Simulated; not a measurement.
**Simulated STM of V monolayer on Cr(110), started antiferromagnetic**

Wanted: filled- and empty-state images of V monolayer on Cr(110), started antiferromagnetic.

Main program and level: unnamed code; plane-wave DFT, PBE, built-in PAW, in the first sound run; inputs show where later runs differ.

### 1. The starting structure

The cell holds 10 atoms: 8 Cr and 2 V. Its edges and angles: a = 4.073 Å, b = 2.880 Å, c = 25.146 Å, α = 90.0°, β = 90.0°, γ = 90.0°. Vacuum lies along c.

### 2. Relaxing the slab

The structure is relaxed first, because levels and dipoles at a surface follow the positions of the outer atoms.

The input, input.yaml:

```yaml
crystal:
  lattice:
    - [4.0729350596, 0.0, 0.0]
    - [0.0, 2.88, 0.0]
    - [0.0, 0.0, 25.1458701193]
  atoms:
    - { symbol: Cr, position: [0.0, 0.0, 0.3380276745] }
    - { symbol: Cr, position: [0.5, 0.5, 0.3380276745] }
    - { symbol: Cr, position: [0.0, 0.5, 0.4190138373] }
    - { symbol: Cr, position: [0.5, 0.0, 0.4190138373] }
    - { symbol: Cr, position: [0.0, 0.0, 0.5] }
    - { symbol: Cr, position: [0.5, 0.5, 0.5] }
    - { symbol: Cr, position: [0.0, 0.5, 0.5809861627] }
    - { symbol: Cr, position: [0.5, 0.0, 0.5809861627] }
    - { symbol: V, position: [0.0, 0.0, 0.6619723255], spin: 3.0 }
    - { symbol: V, position: [0.5, 0.5, 0.6619723255], spin: -3.0 }
magnetization:
  spin_polarized: true
kpoints:
  mp_grid: { grid: [7, 10, 1] }
hamiltonian:
  xc: pbe
scf:
  occupations: { method: fermi_dirac, width: 0.1 }
  convergence: { dr2_threshold: 1.0e-08 }
efield:
  axis: 3
  dipole_correction: true
  ramp_position: 0.97
  ramp_width: 0.06
relax:
  f_tol: 0.015
  max_steps: 90
  constraints: [{ sites: [0, 1, 2, 3] }]
output:
  write_potential: true
  write_density: true
  volumetric_format: npy
```

On the command line:

```sh
dft run input.yaml --threads 4 --pin off --max-ram 6144MiB --backend cpu --events-out ev --progress --plain --runs-dir out
```

Numbers of over 12 decimals in the logs are rounded to 6 here.

What it wrote:

```text
Engine: dft, aarch64-unknown-linux-gnu
Pseudopotentials: kind: paw
Pseudopotential: Cr, paw, valence charge 14, recommended cutoff 420 eV (normal), Cr.paw
Pseudopotential: V, paw, valence charge 13, recommended cutoff 420 eV (normal), V.paw
Functional definition: PBE
  parameter kappa = 0.804
  parameter beta = 0.066725
  exchange = pbe_x(kappa = kappa, mu = beta*pi^2/3)
  correlation = pbe_c(beta = beta)
Crystal: 10 atoms, lattice volume = 294.962 Å³
Basis set: ecut = 420 eV, 5777 PW (Γ), exchange–correlation on 60×40×360 points (8 copies of the dense FFT grid, shifted against one another)
Bands: 87, of which v1, the nominal top of the filled ones, is band 69 counted from 1 (68 counted from 0)
Symmetry: 4 space group operations
k-points: 24 of 70
Non-local potential: Cr, projectors of the file, l = 0: 3, l = 1: 2, l = 2: 3, l = 3: 1
Non-local potential: V, projectors of the file, l = 0: 3, l = 1: 2, l = 2: 3, l = 3: 1
PAW form: soft (Blöchl's): semilocal exchange-correlation on the pseudo side does not see the compensation charge
PAW one-centre angular grid: Cr, 590 points (default); XC on 64 Gauss nodes
PAW one-centre angular grid: V, 590 points (default); XC on 64 Gauss nodes
Initial density: superposition of atomic densities (neutral atoms: chi_scale 0, normalization atom)
Starting moments: Σ|m| = 6 μB on 2 of 10 sites
Initial wavefunctions: pseudopotential atomic-orbital guess
Functional: x = pbe(κ = 0.804, μ = 0.219515), c = pbe(β = 0.066725)
SCF iter   1: F=—  HF=-32857.843070 eV  |F-HF|=—  |Δ(HF+E_count)|=         —  Δρ=7.39e-2 (↑7.39e-2 ↓7.39e-2)  dr2=9.97e1  dr2_m=1.17e0  M=-0.000 μB ∫|m|=4.265 μB  β_m=0.30  ethr=3.10e-3  p=0.000 e·Å  D=5.85e-7 V/Å  ΔV_dip=-0.00 eV  dr2_dipole=2.11e1  V_vac-E_F(+/−)=7.09/7.09 eV  ⟨swp⟩=8.4  Hψ=19388  notcnv=0
Mixer restart at iter 1: flushing history
efield: sawtooth ramp at fractional position 0.9700 (set: `efield.ramp_position`, or a place that a band, a saddle search or an elastic batch's reference lends), width 0.0600; the density the first Hamiltonian is built on has a dipole p = 0.000 e·Å; the dipole correction subtracts the counter field D = 5.85e-7 V/Å, which shifts the + side's vacuum level by -0.00 eV against the − side's; the planar-averaged density in the ramp window peaks in size at 9.8e-6 e/Å³
preconditioner: auto → LDOS  [metal: Δε(μ)=0.042 eV  Ē_g=4.549 eV  σ=0.100 eV  W_gap=0.10  n_scr=66 (ndim 8)  ℏωp=16.5 eV  f_vac=0.521  D(μ)=7.06/eV (n_scr^D=38)]
spin=Collinear: LDOS preconditioning applied to the charge; magnetization (m = ρ↑ − ρ↓) channel mixes plain (no charge-response kernel on spin).
SCF iter   2: F=—  HF=-32840.918010 eV  |F-HF|=—  |Δ(HF+E_count)|=    1.69e1  Δρ=2.73e-2 (↑2.72e-2 ↓2.73e-2)  dr2=1.68e1  dr2_m=8.64e-1  M=0.001 μB ∫|m|=4.047 μB  β_m=0.36  ethr=3.10e-3  p=0.012 e·Å  D=7.24e-3 V/Å  ΔV_dip=-0.18 eV  dr2_dipole=5.84e0  V_vac-E_F(+/−)=6.15/6.33 eV  ⟨swp⟩=3.3  Hψ=11194  notcnv=0
density mixer auto → msr1: a metal under ldos (density of states about μ 2.61 of a free-electron gas's, 66 screened modes)
SCF iter   3: F=—  HF=-32841.141254 eV  |F-HF|=—  |Δ(HF+E_count)|=   2.23e-1  Δρ=1.71e-2 (↑1.70e-2 ↓1.71e-2)  dr2=1.98e0  dr2_m=6.24e-1  M=0.001 μB ∫|m|=3.633 μB  β_m=0.52  ethr=3.10e-3  p=0.019 e·Å  D=1.19e-2 V/Å  ΔV_dip=-0.30 eV  dr2_dipole=8.01e-1  V_vac-E_F(+/−)=5.42/5.71 eV  ⟨swp⟩=3.2  Hψ=7177  notcnv=0
SCF iter   4: F=—  HF=-32842.050638 eV  |F-HF|=—  |Δ(HF+E_count)|=   9.09e-1  Δρ=8.51e-3 (↑8.51e-3 ↓8.50e-3)  dr2=3.50e-1  dr2_m=1.84e-1  M=0.001 μB ∫|m|=2.996 μB  β_m=0.73  ethr=1.43e-3  p=0.013 e·Å  D=8.24e-3 V/Å  ΔV_dip=-0.21 eV  dr2_dipole=1.79e-1  V_vac-E_F(+/−)=4.90/5.11 eV  ⟨swp⟩=5.0  Hψ=10786  notcnv=0
SCF iter   5: F=—  HF=-32842.283193 eV  |F-HF|=—  |Δ(HF+E_count)|=   2.33e-1  Δρ=7.57e-3 (↑7.54e-3 ↓7.57e-3)  dr2=2.19e-1  dr2_m=1.16e-1  M=0.001 μB ∫|m|=2.549 μB  β_m=0.76  ethr=2.54e-4  p=0.014 e·Å  D=8.43e-3 V/Å  ΔV_dip=-0.21 eV  dr2_dipole=4.79e-2  V_vac-E_F(+/−)=4.83/5.04 eV  ⟨swp⟩=3.5  Hψ=8756  notcnv=0
SCF iter   6: F=—  HF=-32842.509997 eV  |F-HF|=—  |Δ(HF+E_count)|=         —  Δρ=6.64e-3 (↑6.63e-3 ↓6.64e-3)  dr2=5.48e-2  dr2_m=1.13e-1  M=0.000 μB ∫|m|=1.847 μB  β_m=0.76  ethr=1.59e-4  p=0.002 e·Å  D=1.25e-3 V/Å  ΔV_dip=-0.03 eV  dr2_dipole=1.32e-2  V_vac-E_F(+/−)=4.82/4.85 eV  ⟨swp⟩=4.3  Hψ=9634  notcnv=0
SCF iter   7: F=—  HF=-32842.532957 eV  |F-HF|=—  |Δ(HF+E_count)|=   2.30e-2  Δρ=3.10e-3 (↑3.09e-3 ↓3.10e-3)  dr2=6.02e-2  dr2_m=1.79e-2  M=-0.000 μB ∫|m|=1.300 μB  β_m=0.88  ethr=3.97e-5  p=-0.003 e·Å  D=-2.04e-3 V/Å  ΔV_dip=0.05 eV  dr2_dipole=1.29e-2  V_vac-E_F(+/−)=4.80/4.75 eV  ⟨swp⟩=3.6  Hψ=9990  notcnv=0
SCF iter   8: F=—  HF=-32842.549449 eV  |F-HF|=—  |Δ(HF+E_count)|=   1.65e-2  Δρ=3.07e-3 (↑3.07e-3 ↓3.06e-3)  dr2=3.76e-2  dr2_m=1.63e-2  M=-0.000 μB ∫|m|=1.195 μB  β_m=0.88  ethr=3.97e-5  p=0.001 e·Å  D=8.76e-4 V/Å  ΔV_dip=-0.02 eV  dr2_dipole=7.35e-4  V_vac-E_F(+/−)=4.79/4.81 eV  ⟨swp⟩=3.6  Hψ=8501  notcnv=0
SCF iter   9: F=—  HF=-32842.556739 eV  |F-HF|=—  |Δ(HF+E_count)|=   7.29e-3  Δρ=3.91e-3 (↑3.91e-3 ↓3.91e-3)  dr2=9.70e-3  dr2_m=3.97e-2  M=-0.000 μB ∫|m|=1.272 μB  β_m=0.94  ethr=2.72e-5  p=0.001 e·Å  D=6.91e-4 V/Å  ΔV_dip=-0.02 eV  dr2_dipole=3.94e-4  V_vac-E_F(+/−)=4.84/4.85 eV  ⟨swp⟩=3.4  Hψ=9219  notcnv=0
SCF iter  10: F=—  HF=-32842.570914 eV  |F-HF|=—  |Δ(HF+E_count)|=   1.42e-2  Δρ=5.44e-3 (↑5.44e-3 ↓5.44e-3)  dr2=2.04e-3  dr2_m=7.97e-2  M=-0.000 μB ∫|m|=1.648 μB  β_m=0.97  ethr=7.03e-6  p=0.001 e·Å  D=6.36e-4 V/Å  ΔV_dip=-0.02 eV  dr2_dipole=2.36e-4  V_vac-E_F(+/−)=4.86/4.87 eV  ⟨swp⟩=3.5  Hψ=9133  notcnv=0
SCF iter  11: F=—  HF=-32842.599525 eV  |F-HF|=—  |Δ(HF+E_count)|=   2.86e-2  Δρ=7.31e-3 (↑7.31e-3 ↓7.30e-3)  dr2=5.91e-3  dr2_m=1.43e-1  M=-0.000 μB ∫|m|=2.290 μB  β_m=0.39  ethr=1.48e-6  p=0.001 e·Å  D=6.10e-4 V/Å  ΔV_dip=-0.02 eV  dr2_dipole=2.95e-6  V_vac-E_F(+/−)=4.87/4.88 eV  ⟨swp⟩=3.3  Hψ=9333  notcnv=0
SCF iter  12: F=—  HF=-32842.571256 eV  |F-HF|=—  |Δ(HF+E_count)|=   2.83e-2  Δρ=5.60e-3 (↑5.60e-3 ↓5.58e-3)  dr2=7.20e-3  dr2_m=8.29e-2  M=-0.000 μB ∫|m|=1.774 μB  β_m=0.99  ethr=1.48e-6  p=-0.001 e·Å  D=-4.89e-4 V/Å  ΔV_dip=0.01 eV  dr2_dipole=4.78e-8  V_vac-E_F(+/−)=4.82/4.81 eV  ⟨swp⟩=3.5  Hψ=9452  notcnv=0
SCF iter  13: F=—  HF=-32842.548757 eV  |F-HF|=—  |Δ(HF+E_count)|=   2.25e-2  Δρ=2.55e-3 (↑2.55e-3 ↓2.55e-3)  dr2=9.01e-3  dr2_m=1.57e-2  M=-0.000 μB ∫|m|=1.065 μB  β_m=0.60  ethr=1.48e-6  p=0.001 e·Å  D=4.75e-4 V/Å  ΔV_dip=-0.01 eV  dr2_dipole=3.00e-6  V_vac-E_F(+/−)=4.84/4.85 eV  ⟨swp⟩=3.6  Hψ=9333  notcnv=0
[...]
SCF iter   8: F=—  HF=-32842.764572 eV  |F-HF|=—  |Δ(HF+E_count)|=   7.80e-6  Δρ=2.76e-5 (↑2.65e-5 ↓2.76e-5)  dr2=4.56e-6  dr2_m=1.21e-6  M=-0.000 μB ∫|m|=9.480 μB  β_m=0.81  ethr=7.81e-9  p=-0.002 e·Å  D=-1.16e-3 V/Å  ΔV_dip=0.03 eV  dr2_dipole=4.54e-7  V_vac-E_F(+/−)=4.89/4.86 eV  ⟨swp⟩=2.5  Hψ=8168  notcnv=0
SCF iter   9: F=—  HF=-32842.764572 eV  |F-HF|=—  |Δ(HF+E_count)|=   9.18e-8  Δρ=1.84e-5 (↑1.79e-5 ↓1.84e-5)  dr2=1.19e-6  dr2_m=5.83e-7  M=-0.000 μB ∫|m|=9.476 μB  β_m=0.87  ethr=3.30e-9  p=-0.002 e·Å  D=-1.15e-3 V/Å  ΔV_dip=0.03 eV  dr2_dipole=2.24e-8  V_vac-E_F(+/−)=4.89/4.86 eV  ⟨swp⟩=3.0  Hψ=8875  notcnv=0
SCF iter  10: F=—  HF=-32842.764572 eV  |F-HF|=—  |Δ(HF+E_count)|=   2.72e-8  Δρ=1.03e-5 (↑1.03e-5 ↓9.29e-6)  dr2=6.99e-7  dr2_m=1.84e-7  M=-0.000 μB ∫|m|=9.475 μB  β_m=0.90  ethr=8.63e-10  p=-0.002 e·Å  D=-1.14e-3 V/Å  ΔV_dip=0.03 eV  dr2_dipole=2.93e-8  V_vac-E_F(+/−)=4.89/4.86 eV  ⟨swp⟩=2.8  Hψ=8509  notcnv=0
SCF iter  11: F=—  HF=-32842.764572 eV  |F-HF|=—  |Δ(HF+E_count)|=   2.36e-9  Δρ=7.36e-6 (↑7.19e-6 ↓7.36e-6)  dr2=2.80e-7  dr2_m=8.53e-8  M=-0.000 μB ∫|m|=9.474 μB  β_m=0.88  ethr=5.06e-10  p=-0.002 e·Å  D=-1.14e-3 V/Å  ΔV_dip=0.03 eV  dr2_dipole=2.71e-8  V_vac-E_F(+/−)=4.89/4.86 eV  ⟨swp⟩=2.6  Hψ=7627  notcnv=0
SCF iter  12: F=—  HF=-32842.764572 eV  |F-HF|=—  |Δ(HF+E_count)|=   1.67e-8  Δρ=3.96e-6 (↑3.96e-6 ↓3.79e-6)  dr2=1.47e-7  dr2_m=1.32e-8  M=-0.000 μB ∫|m|=9.474 μB  β_m=0.69  ethr=2.03e-10  p=-0.002 e·Å  D=-1.13e-3 V/Å  ΔV_dip=0.03 eV  dr2_dipole=5.70e-9  V_vac-E_F(+/−)=4.89/4.86 eV  ⟨swp⟩=2.8  Hψ=8732  notcnv=0
SCF iter  13: F=—  HF=-32842.764572 eV  |F-HF|=—  |Δ(HF+E_count)|=   2.35e-8  Δρ=1.45e-6 (↑1.45e-6 ↓1.41e-6)  dr2=4.63e-9  dr2_m=4.41e-9  M=0.000 μB ∫|m|=9.474 μB  β_m=0.83  ethr=1.07e-10  p=-0.002 e·Å  D=-1.13e-3 V/Å  ΔV_dip=0.03 eV  dr2_dipole=1.74e-11  V_vac-E_F(+/−)=4.89/4.86 eV  ⟨swp⟩=2.8  Hψ=7726  notcnv=0
SCF iter  14: F=—  HF=-32842.764572 eV  |F-HF|=—  |Δ(HF+E_count)|=   3.98e-9  Δρ=1.08e-6 (↑1.04e-6 ↓1.08e-6)  dr2=2.31e-8  dr2_m=4.87e-10  M=-0.000 μB ∫|m|=9.474 μB  β_m=0.85  ethr=3.36e-12  p=-0.002 e·Å  D=-1.13e-3 V/Å  ΔV_dip=0.03 eV  dr2_dipole=4.82e-9  V_vac-E_F(+/−)=4.89/4.86 eV  ⟨swp⟩=3.6  Hψ=10690  notcnv=0
SCF iter  15: F=-32842.764572 eV  HF=-32842.764572 eV  |F-HF|=1.11e-9  |Δ(HF+E_count)|=   1.09e-9  Δρ=3.61e-7 (↑3.61e-7 ↓3.46e-7)  dr2=1.25e-9  dr2_m=1.09e-10  M=0.000 μB ∫|m|=9.474 μB  ethr=3.36e-12  p=-0.002 e·Å  D=-1.13e-3 V/Å  ΔV_dip=0.03 eV  dr2_dipole=2.06e-10  V_vac-E_F(+/−)=4.89/4.86 eV  ⟨swp⟩=6.3  Hψ=25340  notcnv=0
SCF 3 converged in 15 iterations: F = -32842.764572 eV  dr2 = 1.25e-9
relax step   3: F+E_penalty+E_count = -32842.76457242 eV  Δ(F+E_penalty+E_count) = -1.679e-3 eV  max|allowed force component| = 1.338e-3 eV/Å  Δτ_max = 0.0237 Å  (15 SCF iters, accepted)
NSCF: frozen V_eff on 24 k-points
the search or the solves at the SCF's close seem to have found levels that the self-consistency loop had missed (the run counts 1). By its estimate they hold 5.38e-12 electrons. The energies and the density leave them out; if the run goes on with those levels, later outputs use occupations computed again with them
WARN: The output density's exchange-correlation potential varies sharply where the density is thin. Do not read a vacuum level from v_tot or v_xc, or from such a field of the output density. On a cell that repeats whose density bears no net charge and no dipole along the vacuum's axis use v_es (v_loc + v_h of the components); under efield.dipole_correction with no amplitude use v_es + v_field, which holds any externa [...]
an SCF from ferrimagnetic starting moments (-1.97, 1.97, 2.00, -2.00, -2.00, 2.00, -2.00, -2.00, 3.00, -3.00 Bohr magnetons, atom by atom) was not made, so that it is not known whether that order lies lower: the deck asks for what bars it, or types moments that do (magnetization.spin_polarized, in the input reference, names some of the keys), or the run goes by scf.lower_state_search: light, the default, which as a rule tries one only behind a close that has lost an order of both signs, or on which an open d or half-filled 4f shell of a PAW file has lost a moment that was set nearer to Hund's than to what is left; [rest of the remark cut]
SCF converged after 15 iterations
Magnetization: 0.0000 μB (69.0000 up, 69.0000 down)
Absolute magnetization: 9.4737 μB (∫|ρ↑−ρ↓|, with the PAW one-centre terms)
Spin contamination: 2.2780 ħ² per cell (⟨S²⟩ above its minimum at these occupations)
Per-site moments (μB) at R_I (Å): [(-1.850280, 1.028838), (1.850280, 1.028838), (1.091746, 1.020554), (-1.091746, 1.020554), (-0.815788, 1.017371), (0.815788, 1.017371), (0.525838, 1.017371), (-0.525838, 1.017371), (-0.063557, 1.028838), (0.063557, 1.028838)]
Free energy (F): -32842.764572 eV
Harris-Foulkes:  -32842.764572 eV  (|F-HF|=1.11e-9)
Internal energy: -32842.482176 eV  (E = F + TS)
E sigma→0 (E₀):  -32842.623374 eV
Entropy (-TS):   -0.282397 eV (-28.240 meV/atom)
Fermi energy:    4.858185 eV
Dipole field:    D = -0.001147 V/Å  (p = -0.001870 e·Å, saw-weighted, corrected)
Work function:   Φ+ = 4.8875 eV   Φ− = 4.8587 eV
Levels:          The Fermi level and band energies are counted from a zero that moves with the ramp; work functions are not
--- Per-component energies (eV) ---
  E_band       = -3365.679599
  E_kinetic    = 3413.835880
  E_local      = -237936.744854  (includes V_loc(G=0)·N_el)
  E_nonlocal   = 546.705986
  E_hartree    = 117341.454580
  E_xc         = -1376.083977
  E_vxc        = -1753.021800  (∫ρ·V_xc dr)
  E_paw        = -11790.589454  (= ΣΔE_a)
  E_vpaw       = -2319.355272  (= ΣTr[D̂ρ^β])
  E_aug_tail   = 0.003461  (compensation charges beyond the density's cutoff)
  E_efield     = 0.000001  (sawtooth field / dipole correction)
  E_vefield    = -0.013753  (∫n·V_field dr)
  E_ewald      = 96958.936201
  E_smearing   = -0.282397  (= −TS)
  E_closure    = 0.000000  (closes the sum)
  Σ components = -32842.764572   (vs F -32842.764572, Δ=0.00e0)
--- Forces (eV/Å), atoms counted from 1 ---
  atom   1  Cr     0.00000000     0.00000000     0.25571670
  atom   2  Cr     0.00000000     0.00000000     0.25571703
  atom   3  Cr    -0.00000000     0.00000000    -0.25703316
  atom   4  Cr    -0.00000000     0.00000000    -0.25703335
  atom   5  Cr    -0.00000000     0.00000000    -0.00035865
  atom   6  Cr    -0.00000000     0.00000000    -0.00035875
  atom   7  Cr     0.00000000     0.00000000     0.00133190
  atom   8  Cr     0.00000000     0.00000000     0.00133779
  atom   9  V      0.00000000     0.00000000     0.00034763
  atom  10  V      0.00000000     0.00000000     0.00034961
  max |Σ_I F_I| component: 1.68e-5 eV/Å
--- Band table (eV; the first three rows and the last of 48) ---
  k-point 0 ↑: bands = [... 65 lower, 4.2856, 4.5178, 4.8866, 5.2052, 5.4376, 5.6257, 5.6909, 5.7404, ... 14 higher]
  k-point 1 ↑: bands = [... 65 lower, 4.2948, 4.4592, 4.7262, 5.1698, 5.3623, 5.3713, 5.7698, 5.8743, ... 14 higher]
  k-point 2 ↑: bands = [... 65 lower, 4.1707, 4.4894, 4.5444, 4.8669, 5.1146, 5.1159, 5.6704, 5.7025, ... 14 higher]
  k-point 23 ↓: bands = [... 65 lower, 4.8115, 5.3203, 5.4627, 5.7019, 5.8109, 5.8629, 5.9183, 6.0026, ... 14 higher]
--- Relaxed structure (3 steps of the walk, 3 accepted, 0 SCFs on fresh bases) ---
  F+E_penalty+E_count = -32842.76457242 eV   max|allowed force component| = 1.338e-3 eV/Å
  atoms:
    - { symbol: Cr, position: [0.0, 0.0, 0.338028] }
    - { symbol: Cr, position: [0.5, 0.5, 0.338028] }
    - { symbol: Cr, position: [0.0, 0.5, 0.419014] }
    - { symbol: Cr, position: [0.5, 0.0, 0.419014] }
    - { symbol: Cr, position: [-1.0077048820127835e-18, 0.0, 0.499020] }
    - { symbol: Cr, position: [0.5, 0.5, 0.499020] }
    - { symbol: Cr, position: [-2.4036978108544575e-18, 0.5, 0.578648] }
    - { symbol: Cr, position: [0.5, 0.0, 0.578648] }
    - { symbol: V, position: [-2.3682120945736367e-18, 0.0, 0.659669] }
    - { symbol: V, position: [0.5, 0.5, 0.659669] }
```

The job ended after 4.6 min (4 threads of Arm Neoverse V2, shared host; peak memory 1.5 GiB).

Step by step:

```tsv
step	energy less that of the first step (eV)	largest force component (eV/Å)
1	0.0000	0.2009
2	-0.0088	0.0815
3	-0.0105	0.0013
```

Forces are held to the 4 operations that the run works with; a distortion that breaks them can't arise in this run.

The atoms that moved most (Å):

```tsv
atom	dx	dy	dz	length
Cr8	0.000	0.000	-0.059	0.059
Cr7	0.000	0.000	-0.059	0.059
V10	0.000	0.000	-0.058	0.058
V9	0.000	0.000	-0.058	0.058
Cr6	0.000	0.000	-0.025	0.025
Cr5	0.000	0.000	-0.025	0.025
```

This step gave:

```yaml
energy_at_zero_smearing: -32842.6234 eV
work_function_upper_face: 4.888 eV
work_function_lower_face: 4.859 eV
dipole_along_the_normal: -0.001870 e·Å
step_between_the_vacuum_levels: 0.02885 eV
```

Site moment by atom:

```tsv
atom	site moment (μB)
Cr1	-1.85
Cr2	1.85
Cr3	1.09
Cr4	-1.09
Cr5	-0.82
Cr6	0.82
Cr7	0.53
Cr8	-0.53
V9	-0.06
V10	0.06
```

The relaxation took 3 steps and lowered the energy by 0.010 eV; the largest force on the free atoms ends at 0.0013 eV/Å.

The work function of the upper face is 4.89 eV.

[end of part 1 of 4]

[Logs are printed without paths, hosts, clocks, repeated set-up lines and the standing remarks that a program may print on its own settings, such as how far it seeks lower states.]

[Hosts, paths, dates, database ids (printed as entryN), source tags and the programs' standing remarks are cut or masked in the printed files.]
